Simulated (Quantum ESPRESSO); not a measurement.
# Energy and gap at +3 % biaxial strain: Sc2CCl2 MXene, 1 layer

Method. Quantum ESPRESSO 7.5 driven by ASE, PBE, GBRV ultrasoft, ESM (bc1); atomic heights clamped; cell area 10.281 Å² at zero strain.

```tsv
strain (%)	energy (meV a cell)	gap on the mesh (eV)
−3	126.16	0.739
−1.5	30.45	0.824
0	0.00	0.898
+1.5	28.46	0.962
```

To predict: What are energy and gap at +3 %, and how stiff is the sheet?

By hand: About zero, E'' = (30.45 + 28.46 − 2 × 0.00)/1.5² = 26.18 meV per %² and E' = (28.46 − 30.45)/3 = −0.66 meV per %. With E = A K ε², where K = (C11 + C22)/2 + C12 (C11 + C12 for a hexagonal sheet), K = 26.18 × 10/(2 × 10.281) × 16.02 = 204 N/m. The parabola gives E(+3 %) = 0.00 + 3 × (−0.66) + 4.5 × 26.18 = 115.8 meV. Continuing the last slope, the gap is 2 × 0.962 − 0.898 = 1.026 eV.

**The withheld run.** E = 109.7 meV and the gap 1.016 eV. The parabola misses by +6.1 meV, too high, since bonds soften under tension. The gap's line misses by +0.010 eV.

Caveats: Clamped heights stiffen sheets with several planes. Semilocal gap, no spin-orbit coupling.

Run time: 9.7 min on 2 MPI ranks of Intel Xeon Platinum 8488C (Sapphire Rapids), shared host (Quantum ESPRESSO, whole script of 5 runs, PBE, Sc2CCl2, k-mesh 12×12×1, cutoff 40 Ry).

[Logs are printed without paths, hosts, clocks, repeated set-up lines and the standing remarks that a program may print on its own settings, such as how far it seeks lower states.]
